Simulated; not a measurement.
## PtSe2 monolayer (1T): phonon inputs changed

Aim: a phonon run on PtSe2 monolayer (1T) at the usual settings, then tests of other inputs against it.

Program: an electronic-structure code. Level of theory: DFT PBE, scalar-relativistic, plane waves, PAW. Results are calculated unless marked as measured.

## 1. The structure

The cell holds 3 atoms: 1 Pt and 2 Se. Its edges and angles: a = 3.748 Å, b = 3.748 Å, c = 29.927 Å, α = 90.0°, β = 90.0°, γ = 120.0°. Vacuum lies along c.

## 2. Modes at Γ

The cell comes from relaxations at this level that are not shown. The zone centre comes first: it holds the modes that light can see, as far as symmetry allows. The response to a homogeneous field gives the Born charges and the dielectric tensor, and its change with displacement the Raman tensors.

The input, input.yaml:

```yaml
crystal:
  lattice:
    - [3.7480536492, 0.0, 0.0]
    - [-1.8740268246, 3.245909675, 0.0]
    - [0.0, 0.0, 29.9272]
  atoms:
    - { symbol: Pt, position: [0.0, 0.0, 0.3341441899] }
    - { symbol: Se, position: [0.3333333333, 0.6666666667, 0.3778557833] }
    - { symbol: Se, position: [0.6666666667, 0.3333333333, 0.2904325965] }
  periodic: [true, true, false]
kpoints:
  mp_grid: { grid: [9, 9, 1] }
hamiltonian:
  xc: pbe
scf:
  occupations: { method: fixed }
output:
  eigenvalues: true
phonons:
  method: dfpt
  dielectric: true
  raman: true
```

Command:

```console
> dft run input.yaml --threads 8 --pin off --max-ram 14336MiB --backend cpu --events-out ev --progress --plain --runs-dir out
```

Numbers of over 12 decimals in the logs are rounded to 6 here.

Log:

```text
Warning: phonons.dielectric: true without phonons.rigid_motions: the static dielectric tensor ε⁰ will be withheld (ε∞, Z* and the rows of modes are given); for a crystal or a slab, whose only rigid motions are the translations, set phonons.rigid_motions: translations
Warning: crystal.symmetry: narrowed to the stabiliser of the run's FFT grids — unitary ops 12 → 6. A phonons.method: dfpt run fills in the rows of the dynamical matrix that it does not solve by its symmetry operations, which is exact only for operations that map its FFT grids onto themselves: filled in by any other, the frequencies could depend on the order in which like atoms are typed, or, by more than the grids' own error, on where the crystal sits among the grids' points. Excluded: 6 operations. The run can therefore solve more perturbations, solve them on more k-points, or both, and cost more. [rest of the remark cut]
Engine: dft, aarch64-unknown-linux-gnu
Pseudopotentials: kind: paw
Pseudopotential: Pt, paw, valence charge 18, recommended cutoff 420 eV (normal), Pt.paw
Pseudopotential: Se, paw, valence charge 16, recommended cutoff 420 eV (normal), Se.paw
Functional definition: PBE
  parameter kappa = 0.804
  parameter beta = 0.066725
  exchange = pbe_x(kappa = kappa, mu = beta*pi^2/3)
  correlation = pbe_c(beta = beta)
Crystal: 3 atoms, lattice volume = 364.090 Å³
Basis set: ecut = 420 eV, 7133 PW (Γ), exchange–correlation on 54×54×432 points (8 copies of the dense FFT grid, shifted against one another)
Bands: 30, of which v1, the nominal top of the filled ones, is band 25 counted from 1 (24 counted from 0)
Symmetry: 12 space group operations
k-points: 25 of 81 (irreducible under 2 space group operations, time reversal used)
Non-local potential: Pt, projectors of the file, l = 0: 3, l = 1: 2, l = 2: 2, l = 3: 1
Non-local potential: Se, projectors of the file, l = 0: 2, l = 1: 2, l = 2: 3, l = 3: 1
PAW form: soft (Blöchl's): semilocal exchange-correlation on the pseudo side does not see the compensation charge
PAW one-centre angular grid: Pt, 590 points (default); XC on 64 Gauss nodes
PAW one-centre angular grid: Se, 590 points (default); XC on 64 Gauss nodes
Initial density: superposition of atomic densities (neutral atoms: chi_scale 0, normalization atom), corrected by the library's trained network
Initial wavefunctions: pseudopotential atomic-orbital guess
Functional: x = pbe(κ = 0.804, μ = 0.219515), c = pbe(β = 0.066725)
SCF iter   1: F=—  HF=-23462.365474 eV  |F-HF|=—  |Δ(HF+E_count)|=         —  Δρ=1.30e-3  dr2=6.32e-3  ethr=1.77e-3  ⟨swp⟩=6.4  Hψ=3185  notcnv=0  defer=75
preconditioner: auto → Resta (q_TF=auto, 1.960 Å⁻¹)  ε∞=2.0  [insulator: Δε(μ)=1.399 eV  Ē_g=9.304 eV  n_scr=36 (ndim 8)  ℏωp=9.1 eV  f_vac=0.792  ε∞_Penn≈2.0  vacuum switching on, ρ_ref=6.3e-3 e/Å³]
SCF iter   2: F=—  HF=-23462.359740 eV  |F-HF|=—  |Δ(HF+E_count)|=   5.73e-3  Δρ=8.54e-4  dr2=4.59e-3  ethr=1.26e-5  ⟨swp⟩=4.2  Hψ=2175  notcnv=0  defer=75
SCF iter   3: F=—  HF=-23462.359137 eV  |F-HF|=—  |Δ(HF+E_count)|=   6.03e-4  Δρ=3.95e-4  dr2=3.74e-4  ethr=9.17e-6  ⟨swp⟩=2.7  Hψ=1046  notcnv=0  defer=75
SCF iter   4: F=—  HF=-23462.359332 eV  |F-HF|=—  |Δ(HF+E_count)|=   1.95e-4  Δρ=7.61e-5  dr2=1.02e-5  ethr=7.49e-7  ⟨swp⟩=3.0  Hψ=1284  notcnv=0  defer=75
SCF iter   5: F=—  HF=-23462.359351 eV  |F-HF|=—  |Δ(HF+E_count)|=   1.89e-5  Δρ=2.26e-5  dr2=1.07e-6  ethr=2.05e-8  ⟨swp⟩=3.8  Hψ=1669  notcnv=0  defer=75
SCF iter   6: F=—  HF=-23462.359460 eV  |F-HF|=—  |Δ(HF+E_count)|=   1.09e-4  Δρ=3.46e-6  dr2=1.09e-7  ethr=2.14e-9  ⟨swp⟩=3.5  Hψ=1566  notcnv=0  defer=75
SCF iter   7: F=—  HF=-23462.359460 eV  |F-HF|=—  |Δ(HF+E_count)|=   1.06e-7  Δρ=1.03e-6  dr2=4.08e-9  ethr=2.17e-10  ⟨swp⟩=3.8  Hψ=1631  notcnv=0  defer=75
SCF iter   8: F=—  HF=-23462.359460 eV  |F-HF|=—  |Δ(HF+E_count)|=   3.47e-8  Δρ=2.27e-7  dr2=2.44e-10  ethr=8.16e-12  ⟨swp⟩=3.0  Hψ=1406  notcnv=0  defer=75
SCF iter   9: F=-23462.359460 eV  HF=-23462.359460 eV  |F-HF|=2.91e-10  |Δ(HF+E_count)|=  9.24e-10  Δρ=3.69e-8  dr2=4.48e-12  ethr=1.00e-12  ⟨swp⟩=27.2  Hψ=7090  notcnv=0
SCF 1 converged in 9 iterations: F = -23462.359460 eV  dr2 = 4.48e-12
  greatest PAW one-centre occupation: 1.000 electrons in one spin orbital (limit 2), on the Pt atom at site 0 (counted from 0), in its partial waves of l = 0
NSCF: frozen V_eff on 2 k-points
DFPT response loops at Γ: preconditioner auto → none (the input reference at scf.mixing.eps_inf says where Resta's filter doesn't serve); β = 0.50; Broyden in place of MSR1
── the response to a field inside a basis, on 16×16×2 k-points: an SCF that follows is theirs, and a resumed run solves both again ──
Bands: 26, of which v1, the nominal top of the filled ones, is band 25 counted from 1 (24 counted from 0)
k-points: 136 of 512 (irreducible under 2 space group operations, time reversal used)
Initial density: handed on by an earlier stage of this run
Initial wavefunctions: pseudopotential atomic-orbital guess (no wavefunctions were taken with the density)
Eigensolver: Dense (136 Hₖ)
SCF iter   1: F=—  HF=-23462.342222 eV  |F-HF|=—  |Δ(HF+E_count)|=         —  Δρ=1.16e-4  dr2=1.03e-5  ethr=1.00e-1
preconditioner: auto → Resta (q_TF=auto, 1.960 Å⁻¹)  ε∞=3.0  [insulator: Δε(μ)=1.393 eV  Ē_g=6.482 eV  n_scr=36 (ndim 8)  ℏωp=9.1 eV  f_vac=0.792  ε∞_Penn≈3.0  vacuum switching on, ρ_ref=3.0e-3 e/Å³]
SCF iter   2: F=—  HF=-23462.342226 eV  |F-HF|=—  |Δ(HF+E_count)|=   4.11e-6  Δρ=5.71e-5  dr2=2.73e-6  ethr=2.07e-8
SCF iter   3: F=—  HF=-23462.342228 eV  |F-HF|=—  |Δ(HF+E_count)|=   2.20e-6  Δρ=1.38e-5  dr2=9.33e-7  ethr=5.46e-9
SCF iter   4: F=—  HF=-23462.342228 eV  |F-HF|=—  |Δ(HF+E_count)|=   9.48e-8  Δρ=3.46e-6  dr2=7.48e-8  ethr=1.87e-9
SCF iter   5: F=—  HF=-23462.342228 eV  |F-HF|=—  |Δ(HF+E_count)|=   5.22e-8  Δρ=1.13e-6  dr2=4.74e-9  ethr=1.50e-10
SCF iter   6: F=—  HF=-23462.342228 eV  |F-HF|=—  |Δ(HF+E_count)|=   3.50e-8  Δρ=2.37e-7  dr2=2.82e-10  ethr=9.48e-12
SCF iter   7: F=-23462.342228 eV  HF=-23462.342228 eV  |F-HF|=2.47e-10  |Δ(HF+E_count)|=   2.02e-9  Δρ=5.67e-8  dr2=1.21e-11  ethr=1.00e-12
SCF 1 converged in 7 iterations: F = -23462.342228 eV  dr2 = 1.21e-11
DFPT response loops at Γ: mixed as the last ones told, above
DFPT response loops at Γ: mixed as the last ones told, above
SCF converged after 9 iterations
Free energy (F): -23462.359460 eV
Harris-Foulkes:  -23462.359460 eV  (|F-HF|=2.91e-10)
Internal energy: -23462.359460 eV  (E = F + TS)
E sigma→0 (E₀):  -23462.359460 eV
Fermi energy:    -5.731212 eV
--- Per-component energies (eV) ---
  E_band       = -1846.491892
  E_kinetic    = 872.319879
  E_local      = -121266.605494  (includes V_loc(G=0)·N_el)
  E_nonlocal   = -990.871104
  E_hartree    = 59944.896295
  E_xc         = -469.370568
  E_vxc        = -498.061066  (∫ρ·V_xc dr)
  E_paw        = -13277.740522  (= ΣΔE_a)
  E_vpaw       = 146.934035  (= ΣTr[D̂ρ^β])
  E_aug_tail   = -0.001004  (compensation charges beyond the density's cutoff)
  E_ewald      = 51725.013058
  E_smearing   = -0.000000  (= −TS)
  E_closure    = -0.000000  (closes the sum)
  Σ components = -23462.359460   (vs F -23462.359460, Δ=0.00e0)
--- Band table (eV; the first three rows and the last of 25) ---
  k-point 0: bands = [... 21 lower, -6.9136, -6.2772, -5.7312, -5.7312, -2.7746, -2.7746, -1.2053 (-1.2053°), -0.4559, ... 1 higher]
  k-point 1: bands = [... 21 lower, -7.3255, -6.0633, -5.7953, -5.7377, -3.5332, -2.9519, -0.7693 (-0.7695°), -0.2487, ... 1 higher]
  k-point 2: bands = [... 21 lower, -7.8215, -6.1104, -5.9632, -5.8520, -4.3401, -3.1573, -0.0606 (-0.0611°), 0.0847, ... 1 higher]
  k-point 24: bands = [... 21 lower, -7.8720, -7.2808, -6.9784, -5.9590, -4.1521, -3.5489, 0.3558 (0.3559°), 0.9386, ... 1 higher]
  ° read free of the cell's end (the report's vacuum.weakly_bound_levels)
--- Phonons (Γ-DFPT): 6 representative perturbations + reference, on 25 of 81 k-points (Σ response iterations 28) ---
  ASR residual: 5.110e-5 → 0.000e0 eV/Å²; symmetrization residual: 9.372e-5 eV/Å²
  The last average, over the group as it would stand without the narrowing to the FFT grids, took up to 3.228e-6 eV/Å² of the zone centre's force constants
  ASR residual per site (eV/Å²): 5.11e-5 2.02e-5 2.72e-5
  Γ frequencies (cm⁻¹): 0.00 0.00 0.00 170.17 170.17 196.75 214.03 214.03 222.45
  ε∞ (high-frequency dielectric tensor):
        4.293604     0.000000     0.000000
        0.000000     4.293604     0.000000
       -0.000000     0.000000     1.163265
  α∞ (the layer's polarisability for a field applied outside it; Å, Gaussian; ε∞ is over the cell's 29.927 Å):
        7.843819     0.000000     0.000000
        0.000000     7.843819     0.000000
       -0.000000     0.000000     0.388820
  ε⁰ (static dielectric tensor): not given — the deck does not say what the cell's rigid motions are, and on a molecule in a box or a wire the rigid rotations would enter the sum over the modes at Γ. For a crystal or a slab, whose only rigid motions are the translations, set phonons.rigid_motions: translations.
  Born effective charges Z* (e; rows j = field, columns β = displacement):
    site 0:
         2.28684    0.00000    0.00000
        -0.00000    2.28684    0.00000
         0.00000    0.00000   -0.01275
    site 1:
        -1.14342   -0.00000   -0.00000
        -0.00000   -1.14342   -0.00000
        -0.00000   -0.00000    0.00638
    site 2:
        -1.14342   -0.00000   -0.00000
         0.00000   -1.14342   -0.00000
        -0.00000   -0.00000    0.00638
  Z* charge neutrality: 1.920e-3 e pre-enforcement
  solved inside a basis spanned on kpoints, on 16×16×2 k-points: ε∞ is read to err by 2.1e-2, Z* by 2.0e-2 e (field_mesh: kpoints solves on kpoints); Z* is corrected for what the basis lacks
  Raman tensors (in the event stream and the table raman_tensors.tsv): an entry may err by 3.4e0 Å², one of the second-order susceptibility by 1.1e-18 pm/V (basis, points and sum rule); their sum over the sites missed zero by 7.105e-15 Å² ahead of its enforcement
  optical modes at Γ without the LO–TO term, one row a degenerate level:
      ω (cm⁻¹)  modes    IR ((D/Å)²/amu)  static Raman (Å⁴/amu)  depolarisation
        170.17      2             0.0000              1787.6934           0.750
        196.75      1             0.0000                12.5405           0.063
        214.03      2             2.7647                 0.0000               —
        222.45      1             0.0000                 0.0000               —
```

Run time: 13 min. Hardware: 8 threads of Arm Neoverse V1, shared host; peak memory 3.7 GiB.

Numbers from this step:

* gap on the k-mesh: 1.391 eV
* sum-rule residual before enforcement: 5.11e-5 eV/Å²
* miss of the charge sum rule: 0.001920 e
* estimated error of the dielectric tensor: 0.02074
* estimated error of the Born charges: 0.02006 e
* point group: -3m
* area per atom: 4.055 Å²
* highest optical mode at the zone centre (no LO-TO term): 222.4 cm⁻¹
* lowest optical zone-centre mode: 170.2 cm⁻¹
* largest Born charge (third of the trace): 1.520 e

Without the LO-TO term. Patterns of degenerate modes are one choice out of their space. Modes at Γ, with each element's share of the kinetic energy:

```csv
mode,frequency (cm⁻¹),symmetry,Pt %,Se %
1,0.0,acoustic,55,45
2,0.0,acoustic,55,45
3,0.0,acoustic,55,45
4,170.2,Eg,0,100
5,170.2,Eg,0,100
6,196.8,A1g,0,100
7,214.0,Eu,45,55
8,214.0,Eu,45,55
9,222.4,A2u,45,55
```

Displacements in mode 4 (170.2 cm⁻¹), the largest set to 1:
```
Pt1  0.00  0.00  0.00
Se2  0.33  1.00  0.00
Se3 -0.33 -1.00  0.00
```

Displacements in mode 6 (196.8 cm⁻¹), the largest set to 1:
```
Pt1  0.00  0.00  0.00
Se2  0.00  0.00  1.00
Se3  0.00  0.00 -1.00
```

Before it was imposed, the acoustic sum rule was missed by 5.1e-5 eV/Å² and the charge sum rule by 0.0019 e. Small misses are needed for a sound result but don't prove that mesh and cutoff are converged. The lowest optical mode is real, 170 cm⁻¹.

## 3. Phonons on a q mesh

Stability and thermal properties need the whole zone. Linear response on a 3×3×1 q mesh gives force constants as far as a supercell of that size would, and the tensors from the zone-centre run are typed in so that the long-range dipole term is interpolated apart.

input.yaml, the sections that differ from step 2:

```yaml
phonons:
  method: dfpt
  qmesh: [3, 3, 1]
  temperatures: { t_max: 1000, t_step: 50 }
  qpath:
    path:
      - [0.0, 0.0, 0.0]
      - [0.5, 0.0, 0.0]
      - [0.33333333, 0.33333333, 0.0]
      - [0.0, 0.0, 0.0]
    npoints: 10
  isolated: true
  non_analytic_term:
    high_frequency_dielectric_tensor: [[4.2936, 0.0, 0.0], [0.0, 4.2936, 0.0], [0.0, 0.0, 1.1633]]
    born_effective_charges:
      - { species: Pt, tensor: [[2.2868, 0.0, 0.0], [0.0, 2.2868, 0.0], [0.0, 0.0, -0.0128]] }
      - { species: Se, tensor: [[-1.1434, 0.0, 0.0], [0.0, -1.1434, 0.0], [0.0, 0.0, 0.0064]] }
      - { species: Se, tensor: [[-1.1434, 0.0, 0.0], [0.0, -1.1434, 0.0], [0.0, 0.0, 0.0064]] }
    source: "zone-centre run at this cell"
# crystal, kpoints, hamiltonian, scf, output: as in step 2
```

Log:

```text
Warning: phonons: the dynamical matrix that this run interpolates holds no multipole term above the dipole-dipole one, and a site of this crystal is no centre of inversion, so its interpolated transverse optical and acoustic branches and sound speeds can stay off near Gamma, and the density of states and the thermodynamics with them. What a run solves at a wave vector of phonons.qpoints, Gamma apart, where the deck admits one, is free of this, and under fd what a larger phonons.supercell samples
[...]
Crystal: 3 atoms, lattice volume = 364.090 Å³
Basis set: ecut = 420 eV, 7133 PW (Γ), exchange–correlation on 54×54×432 points (8 copies of the dense FFT grid, shifted against one another)
Bands: 30, of which v1, the nominal top of the filled ones, is band 25 counted from 1 (24 counted from 0)
Symmetry: 12 space group operations
k-points: 12 of 81 (irreducible under 6 space group operations, time reversal used)
[...]
SCF iter   1: F=—  HF=-23462.364685 eV  |F-HF|=—  |Δ(HF+E_count)|=         —  Δρ=1.30e-3  dr2=6.15e-3  ethr=1.77e-3  ⟨swp⟩=6.6  Hψ=1587  notcnv=0  defer=36
[...]
SCF iter   9: F=-23462.359460 eV  HF=-23462.359460 eV  |F-HF|=2.29e-10  |Δ(HF+E_count)|=  6.73e-10  Δρ=3.20e-8  dr2=4.04e-12  ethr=1.00e-12  ⟨swp⟩=24.7  Hψ=3439  notcnv=0
SCF 1 converged in 9 iterations: F = -23462.359460 eV  dr2 = 4.04e-12
[...]
NSCF: frozen V_eff on 12 k-points
[...]
DFPT response loops at q = (0, 0, 0) (fractional): preconditioner auto → none (the input reference at scf.mixing.eps_inf says where Resta's filter doesn't serve); β = 0.50; Broyden in place of MSR1
[...]
SCF converged after 9 iterations
Free energy (F): -23462.359460 eV
[...]
Internal energy: -23462.359460 eV  (E = F + TS)
E sigma→0 (E₀):  -23462.359460 eV
Fermi energy:    -5.731211 eV
[...]
--- Band table (eV; the first three rows and the last of 12) ---
  k-point 0: bands = [... 21 lower, -6.9136, -6.2772, -5.7312, -5.7312, -2.7746, -2.7746, -1.2053 (-1.2053°), -0.4559, ... 1 higher]
  k-point 1: bands = [... 21 lower, -7.3255, -6.0633, -5.7953, -5.7377, -3.5332, -2.9519, -0.7693 (-0.7695°), -0.2487, ... 1 higher]
  k-point 2: bands = [... 21 lower, -7.8215, -6.1104, -5.9632, -5.8520, -4.3401, -3.1573, -0.0606 (-0.0611°), 0.0846, ... 1 higher]
  k-point 11: bands = [... 21 lower, -8.1820, -7.8862, -6.6650, -6.6650, -3.9112, -3.9112, 0.3776, 2.4487, ... 1 higher]
  ° read free of the cell's end (the report's vacuum.weakly_bound_levels)
--- Phonons (Γ-DFPT): 6 representative perturbations + reference (Σ response iterations 29) ---
  ASR residual: 1.200e-4 → 0.000e0 eV/Å²; symmetrization residual: 2.655e-5 eV/Å²
[...]
ASR residual per site (eV/Å²): 1.20e-4 3.39e-5 3.86e-5
  Γ frequencies (cm⁻¹): 0.00 0.00 0.00 170.17 170.17 196.75 214.03 214.03 222.45
--- Phonons (arbitrary-q DFPT): 3 irreducible q on the 3×3×1 mesh ---
  q = [0.0000, 0.0000, 0.0000] (star 1, of the zone-centre solve; hermiticity 3.34e-6, symmetrization 1.88e-12, taken by the last average 7.68e-7): -0.00 -0.00 0.00 170.17 170.17 196.75 214.03 214.03 222.45
  q = [0.0000, 0.3333, 0.0000] (star 6, 9 solved perturbations on 45 of 81 k-point pairs; hermiticity 2.18e-6, symmetrization 3.05e-9, taken by the last average 5.86e-7): 55.57 78.96 120.98 171.07 183.56 198.54 206.49 207.42 212.39
  q = [0.3333, 0.3333, 0.0000] (star 2, 6 solved perturbations in 192 linear systems a pass and spin channel, the states on 45 of 81 k-point pairs; hermiticity 7.40e-7, symmetrization 1.40e-7, taken by the last average 3.84e-7): 78.43 137.44 137.44 170.47 170.47 200.25 200.25 203.65 203.79
  sum rule: each row above includes the acoustic sum rule's correction from the zone centre's row sums; it moved no ω² by more than (0.41 cm⁻¹)²
  mesh force constants: q→R imaginary residual 0.00e0; ASR residual 1.200e-4 → 0.000e0 eV/Å²; symmetrization residual 1.421e-14 eV/Å²
  interpolated dispersion: 31 rows × 9 modes
  density of states and harmonic sums: on the 21×21×1 q-mesh, interpolated from the force constants of a 3×3×1 supercell (with the dipole–dipole term of supplied tensors)
  largest difference from the sums on the solved wave vectors: F 8.31e-2 eV, S 1.04e-4 and C_V 2.11e-5 eV/K
  zero-point energy: 0.088389 eV/cell   skipped modes (ω ≤ 0): 8, of them read as no rigid motion or as one in doubt: 5 (8.163e-2 modes/cell left out, lowest -9.42 cm⁻¹)   left out of the sums: 9.83e-3 of the cell's modes: C_V's classical limit lies that fraction below 3 k_B per atom; for a crystal, a wire or a layer, F and S can be off by more, and a phonons.interpolated_qmesh denser along its periods is the remedy for the sampling
```

Wall time 2.7 min (8 threads); peak memory 2 GiB; 20 min of CPU time.

Numbers from this step:

```yaml
sum_rule_residual_before_enforcement: 1.20e-4 eV/Å²
lowest_frequency_on_the_path: -9.655 cm⁻¹
highest_frequency_on_the_path_or_at_a_solved_wavevector: 222.5 cm⁻¹
lowest_mode_on_the_q_mesh_acoustic_modes_at_gamma_apart: 55.57 cm⁻¹
```

Frequencies (cm⁻¹) solved at each irreducible wavevector; negative means imaginary. Frequencies by wavevector, by row:

```csv
q in reciprocal lattice units,star,mode 1,mode 2,mode 3,mode 4,mode 5,mode 6,mode 7,mode 8,mode 9
0 0 0,1,0,0,0,170.2,170.2,196.8,214,214,222.4
0 0.3333 0,6,55.6,79,121,171.1,183.6,198.5,206.5,207.4,212.4
0.3333 0.3333 0,2,78.4,137.4,137.4,170.5,170.5,200.2,200.2,203.7,203.8
```

Symmetry leaves 3 wavevectors to solve. The lowest mode among them, the acoustic zeros apart, lies at q = (0, 0.333, 0) and is real, 55.6 cm⁻¹. Between them the interpolated path dips to 10i cm⁻¹.

## 4. Test: a path without a q mesh

The change under test: a path without a q mesh. Against the base run the input also has no typed dielectric and Born tensors and a cap on SCF iterations.

input.yaml, the sections that differ from step 3:

```yaml
scf:
  occupations: { method: fixed }
  max_iter: 100
phonons:
  method: dfpt
  qpath: { path: [[0, 0, 0], [0.5, 0, 0]], npoints: 10 }
# crystal, kpoints, hamiltonian, output: as in step 3
```

Log:

```text
Error: invalid value for `phonons.qpath`: set with method: dfpt but no qmesh — the dispersion is interpolated from the force constants that qmesh's solves give; without qmesh the run has at most the zone centre's force constants, and it interpolates nothing from them; set qmesh ([4, 4, 4], say), the mesh of wave vectors that is solved, alongside qpath
```

It took 0.03 s on 8 threads; peak memory 0.033 GiB.

The program refused the input before any cycle.

The program's message: “Error: invalid value for `phonons.qpath`: set with method: dfpt but no qmesh — the dispersion is interpolated from the force constants that qmesh's solves give; without qmesh the run has at most the z …”

The fault put into the input: a path without a q mesh.

(Part 1 of 2 ends here.)

[Logs are printed without paths, hosts, clocks, repeated set-up lines and the standing remarks that a program may print on its own settings, such as how far it seeks lower states.]

[Hosts, paths, dates, database ids (printed as entryN), source tags and the programs' standing remarks are cut or masked in the printed files.]
